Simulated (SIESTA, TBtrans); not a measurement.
# Green-function transport: 9 atomic layers of GaSb(001), Sb-terminated, between W(100) leads (relaxed at zero bias, lead layers held), part 3 of 3

Aim: how much does the transmission of 9 atomic layers of GaSb(001), Sb-terminated, between W(100) leads (relaxed at zero bias, lead layers held) hang on the level of theory, and what does each level cost? The current runs along the third cell vector; the first and last atoms are layers of the leads.

SIESTA 5.4.2 and TBtrans 5.4.2; PBE, numerical atomic orbitals (DZP), PseudoDojo norm-conserving files converted to PSML; other levels are named step by step (the session's first sound run).

So far, transmission at the Fermi level: step 5 (T(E) at 0 V, case PBE, DZP, periodic) 0.168. Also open channels of the lead: step 5 2.57.

### 6. Self-consistent junction, 0 V, case basis SZP

This step: PBE, numerical atomic orbitals (SZP), PseudoDojo norm-conserving files converted to PSML; periodic run of the junction (SIESTA 5.4.2).

Changed here: basis SZP. A smaller basis is cheaper as a rule and a larger one more complete; the conductance shows what that is worth. The electrode was run again at this level first.

DEV.fdf reads:

```
SystemLabel DEV
NumberOfAtoms 35
NumberOfSpecies 3
%block ChemicalSpeciesLabel
  1 74 W
  2 51 Sb
  3 31 Ga
%endblock ChemicalSpeciesLabel
LatticeConstant 1.0 Ang
%block LatticeVectors
  4.497199 0.000000 0.000000
  0.000000 4.497199 0.000000
  0.000000 0.000000 35.506821
%endblock LatticeVectors
AtomicCoordinatesFormat Ang
%block AtomicCoordinatesAndAtomicSpecies
  0.000000 0.000000 0.795000 1
  2.248600 2.248600 0.795000 1
  2.248600 0.000000 2.385000 1
  0.000000 2.248600 2.385000 1
  0.000000 0.000000 3.975000 1
  2.248600 2.248600 3.975000 1
  2.248600 0.000000 5.565000 1
  0.000000 2.248600 5.565000 1
  0.000000 0.000000 7.150334 1
  2.248600 2.248600 7.206367 1
  2.248600 -0.000000 8.696784 1
  -0.000000 2.248600 8.678786 1
  0.000001 0.000001 10.447663 2
  2.248600 0.000000 12.310784 3
  2.248600 2.248600 13.861249 2
  0.000000 2.248600 15.431825 3
  0.000000 0.000001 16.958308 2
  2.248600 -0.000000 18.484394 3
  2.248600 2.248600 20.054765 2
  -0.000000 2.248599 21.603710 3
  0.000014 0.000003 23.460903 2
  2.248608 0.000018 25.238483 1
  0.000014 2.248607 25.220577 1
  0.000042 -0.000018 26.769082 1
  2.248595 2.248615 26.710293 1
  2.248591 -0.000002 28.361157 1
  0.000017 2.248611 28.363166 1
  0.000000 0.000000 29.941821 1
  2.248600 2.248600 29.941821 1
  2.248600 0.000000 31.531821 1
  0.000000 2.248600 31.531821 1
  0.000000 0.000000 33.121821 1
  2.248600 2.248600 33.121821 1
  2.248600 0.000000 34.711821 1
  0.000000 2.248600 34.711821 1
%endblock AtomicCoordinatesAndAtomicSpecies
XC.Functional GGA
XC.Authors PBE
PAO.BasisSize SZP
PAO.EnergyShift 0.01 Ry
PAO.SplitNorm 0.15
Mesh.Cutoff 300 Ry
ElectronicTemperature 300 K
Spin non-polarized
MaxSCFIterations 200
SCF.MustConverge true
SCF.DM.Tolerance 0.0001
SCF.H.Tolerance 0.001 eV
SCF.Mixer.Method Pulay
SCF.Mixer.Weight 0.05
SCF.Mixer.History 10
WriteMullikenPop 1
%block kgrid.MonkhorstPack
  6 0 0 0.0
  0 6 0 0.0
  0 0 2 0.0
%endblock kgrid.MonkhorstPack
%block TS.Elecs
  Left
  Right
%endblock TS.Elecs
%block TS.Elec.Left
  HS ELEC.TSHS
  DM-init bulk
  chemical-potential Left
  semi-inf-direction -A3
  electrode-position 1
  bulk true
  Eta 0.0001 eV
  Out-of-core true
  tbt.Out-of-core false
%endblock TS.Elec.Left
%block TS.Elec.Right
  HS ELEC.TSHS
  DM-init bulk
  chemical-potential Right
  semi-inf-direction +A3
  electrode-position end -1
  bulk true
  Eta 0.0001 eV
  Out-of-core true
  tbt.Out-of-core false
%endblock TS.Elec.Right
%block TS.ChemPots
  Left
  Right
%endblock TS.ChemPots
%block TS.ChemPot.Left
  mu V/2
  contour.eq
    begin
      C-Left
      T-Left
    end
%endblock TS.ChemPot.Left
%block TS.Contour.C-Left
  part circle
  from -100.0 eV + V/2 to -10 kT + V/2
  points 40
  method g-legendre
%endblock TS.Contour.C-Left
%block TS.Contour.T-Left
  part tail
  from prev to inf
  points 10
  method g-fermi
%endblock TS.Contour.T-Left
%block TS.ChemPot.Right
  mu -V/2
  contour.eq
    begin
      C-Right
      T-Right
    end
%endblock TS.ChemPot.Right
%block TS.Contour.C-Right
  part circle
  from -100.0 eV - V/2 to -10 kT - V/2
  points 40
  method g-legendre
%endblock TS.Contour.C-Right
%block TS.Contour.T-Right
  part tail
  from prev to inf
  points 10
  method g-fermi
%endblock TS.Contour.T-Right
TS.Elecs.Neglect.Principal true
TS.Contours.Eq.Pole 2.5 eV
%block TS.Contours.nEq
  neq
%endblock TS.Contours.nEq
%block TS.Contour.nEq.neq
  part line
  from -|V|/2 - 5 kT to |V|/2 + 5 kT
  delta 0.02 eV
  method mid-rule
%endblock TS.Contour.nEq.neq
Diag.ParallelOverK true
SaveElectrostaticPotential true
DM.UseSaveDM true
SolutionMethod diagon
TS.HS.Save true
```

Started as:

```
OMP_NUM_THREADS=1 mpirun -n 4 siesta DEV.fdf > szp.scf0.out
```

Output:

```text
[...]
initatomlists: Number of atoms, orbitals, and projectors:     35   464   994
siesta: k-grid: Number of k-points = 46
Attempting to read DM from file... Failed...
InitMesh: MESH = 48 x 48 x 384 = 884736
[...]
iscf     Eharris(eV)        E_KS(eV)     FreeEng(eV)     dDmax    Ef(eV) dHmax(eV)
[...]
scf:   23   -74322.616476   -74322.616477   -74322.662515  0.000075 -3.285430  0.002883
   scf:   24   -74322.616480   -74322.616479   -74322.662519  0.000114 -3.285316  0.001625
   scf:   25   -74322.616481   -74322.616480   -74322.662520  0.000050 -3.285260  0.001033
   scf:   26   -74322.616483   -74322.616481   -74322.662520  0.000023 -3.285238  0.000908
[...]
SCF Convergence by DM+H criterion
max |DM_out - DM_in|         :     0.0000226211
max |H_out - H_in|      (eV) :     0.0009076706
SCF cycle converged after 26 iterations
siesta:         Total =  -74322.616481
siesta:         Fermi =      -3.285238
Job completed
```

The job ended after 3 min (4 MPI ranks of Arm Neoverse V1, shared host; peak memory 1.4 GiB).

This step gave:

```
free energy  : -74322.6625 eV
Fermi energy : -3.285 eV
orbitals     : 464
lead step    : 0.05455 eV
```

Counted from each run's Fermi level, the end layer's on-site energies lie 0.055 eV from those of the bulk electrode, a step that scatters a little. The largest force on an atom between the electrode layers is 0.43 eV/Å.

### 7. T(E) at 0 V, case basis SZP

This step: PBE, numerical atomic orbitals (SZP), PseudoDojo norm-conserving files converted to PSML; Hamiltonian of the periodic cell between leads' self-energies (TBtrans 5.4.2).

TBT.fdf reads:

```
TS.Voltage 0 eV
TBT.HS DEV.TSHS
%block TBT.k
  12 0 0 0.0
  0 12 0 0.0
  0 0 1 0.0
%endblock TBT.k
%block TBT.Contour.line
  from -1.02 eV to 1.02 eV
  delta 0.04 eV
  method mid-rule
%endblock TBT.Contour.line
TBT.T.Bulk true
TBT.DOS.Gf true
TBT.T.Eig 0
TBT.Elecs.Eta 0.0001 eV
%include DEV.fdf
```

Started as:

```
OMP_NUM_THREADS=1 mpirun -n 4 tbtrans TBT.fdf > szp.tbt0.out
```

Output:

```text
[set-up: chosen lines alone; mixer, timer, moment and ruler lines and repeats of a warning are left out throughout]
                           *  WELCOME TO TBtrans  *
reinit: Reading from file TBT.fdf
reinit: System Label: DEV
tbt: Number of transport k-points = 74
tbt: Electronic temperature (reference)             =  300.0000 K
tbt: No applied bias
tbt:           >> Electrodes <<
tbt: >> Left
tbt:   Chemical shift                               =    0.000000 eV
tbt:   Electronic temperature                       =  300.000000 K
[...]
tbt:   Electronic temperature                       =  300.000000 K
tbt:   Electrode self-energy imaginary Eta          =  0.1000E-03 eV
ts:              >> TBtrans contour <<
 Left principal cell is perfect!
 Right principal cell is perfect!
Region (19): [A]-device
  [ 9 -- 27 ]
  [ 1 -- 8 ]
  [ 9 -- 14 ]
  [ 28 -- 35 ]
  [ 21 -- 27 ]
Region (4): [TRI] device region
tbt: [memory] sum of electrode and sparse: 11.789 MB
tbt: Estimated file size of DEV.TBT.nc: 6.732 MB
[...]
Currents (ensure entire Fermi function window):
Left -> Right, V [V] / I [A]:  0.00000     V /  0.00000     A
Left -> Right, V [V] / P [W]:  0.00000     V /  0.00000     W
```

Run time: 2.1 min. Hardware: 4 MPI ranks; peak memory 0.23 GiB.

Numbers from this step:

```yaml
transmission_at_the_fermi_level: 0.1724
open_channels_of_the_lead: 2.595
conductance: 0.1803 G₀
conductance_per_area: 6.91e13 S/m²
```

One spin. Transmission against energy, zero at the Fermi level:

```csv
energy (eV),transmission
-1.000,0.0991
-0.960,0.0817
-0.880,0.0889
-0.840,0.0611
-0.800,0.0353
-0.720,0.0479
-0.680,0.0250
-0.640,0.0558
-0.560,0.114
-0.520,0.112
-0.480,0.169
-0.440,0.137
-0.400,0.0855
-0.360,0.0918
-0.280,0.159
-0.240,0.157
-0.200,0.156
-0.120,0.244
-0.080,0.234
-0.040,0.219
0.000,0.172
0.040,0.144
0.080,0.157
0.120,0.150
0.200,0.104
0.240,0.113
0.280,0.131
0.360,0.174
0.400,0.154
0.440,0.138
0.520,0.149
0.560,0.188
0.640,0.237
0.680,0.241
0.720,0.242
0.800,0.239
0.840,0.275
0.880,0.251
0.960,0.267
1.000,0.304
```

The conductance is 0.180 G0, 4.8 % over that of the case PBE, DZP, periodic. Per area that is a resistance of 0.0145 Ω µm², or 13.4 fΩ m² once the contact resistance of the lead's 2.459 channels (thermal mean) is taken off.

### 8. The ladder of levels

This step: transmission of one junction over levels of basis, functional and code, with cost (SIESTA post-processed).

The levels are set side by side. They share one geometry, unless a row names other leads, so they differ by the settings that each row names.

Times from shared hosts. Ladder, by row:

```csv
level,program,"T at E_F, sum over listed spins",conductance (G0),r.m.s. of T(E) from the first row,"core-minutes, all zero-bias steps"
"PBE, DZP, periodic",TBtrans,0.1682,0.172,0,64.22
basis SZP,TBtrans,0.1724,0.1803,0.02858,21.69
```

1e-10 stands for smaller values and for energies where a level's lead has no channel. Transmission against energy, zero at the Fermi level:

```csv
energy (eV),"PBE, DZP, periodic",basis SZP
-1.000,0.110,0.0991
-0.920,0.0738,0.0839
-0.800,0.0600,0.0353
-0.720,0.0411,0.0479
-0.600,0.0346,0.0769
-0.520,0.115,0.112
-0.480,0.178,0.169
-0.440,0.143,0.137
-0.320,0.141,0.130
-0.280,0.179,0.159
-0.240,0.142,0.157
-0.160,0.217,0.213
-0.120,0.251,0.244
-0.040,0.195,0.219
0.000,0.168,0.172
0.040,0.142,0.144
0.160,0.133,0.111
0.240,0.175,0.113
0.320,0.186,0.170
0.440,0.166,0.138
0.520,0.198,0.149
0.600,0.230,0.213
0.720,0.244,0.242
0.800,0.259,0.239
0.920,0.277,0.253
1.000,0.356,0.304
```

### 9. Results

| Quantity | Value |
| --- | --- |
| conductance, PBE, DZP, periodic | 0.172 G₀ |
| conductance, basis SZP | 0.180 G₀ |
| largest force component left on a free atom in the relaxation shown, at its settings | 0.0956 eV/Å |

In words: The conductance is 0.172 G0 by PBE, DZP, periodic and spans 0.172 (PBE, DZP, periodic) to 0.180 G0 (basis SZP) over the 2 levels of the ladder counted here; side tests aren't counted. So the choice hardly matters here. In the case PBE, DZP, periodic the junction passes 6.9 % of what the lead's channels allow. Among rungs that give a conductance the cost spans 22 to 64 core-minutes on shared hosts, where costs within about 30 % count as alike and the number of cycles enters too; among the ladder's rungs the cheapest within 10 % of the conductance by PBE, DZP, periodic is basis SZP, a match at the Fermi level that need not hold over the whole curve. In the case basis SZP T(E) doesn't run one way near the Fermi level; it lies from 0.14 to 0.23 within 0.08 eV. The transverse mesh and the energy step were not refined, so the conductance is not shown to be converged. The join to the bulk electrodes is poor in 1 of the transmission runs shown, as the density of states beside them shows, so differences of a few per cent between cases aren't significant. The barrier is strained to the lead's lattice, with one termination and registry; semilocal functionals give it too small a gap. Spin-orbit coupling is left out. Of the session's 8 records, 1 is not shown: repeated electrode runs and relaxations, cycles of the same form as earlier ones, some side tests of settings, or summaries that rest on unsound runs.

[Logs are printed without paths, hosts, clocks, repeated set-up lines and the standing remarks that a program may print on its own settings, such as how far it seeks lower states.]

[Hosts, paths, dates, database ids (printed as entryN), source tags and the programs' standing remarks are cut or masked in the printed files.]

[The hand estimate by Mott's formula is printed only where it lies within 25 % of the full integral.]
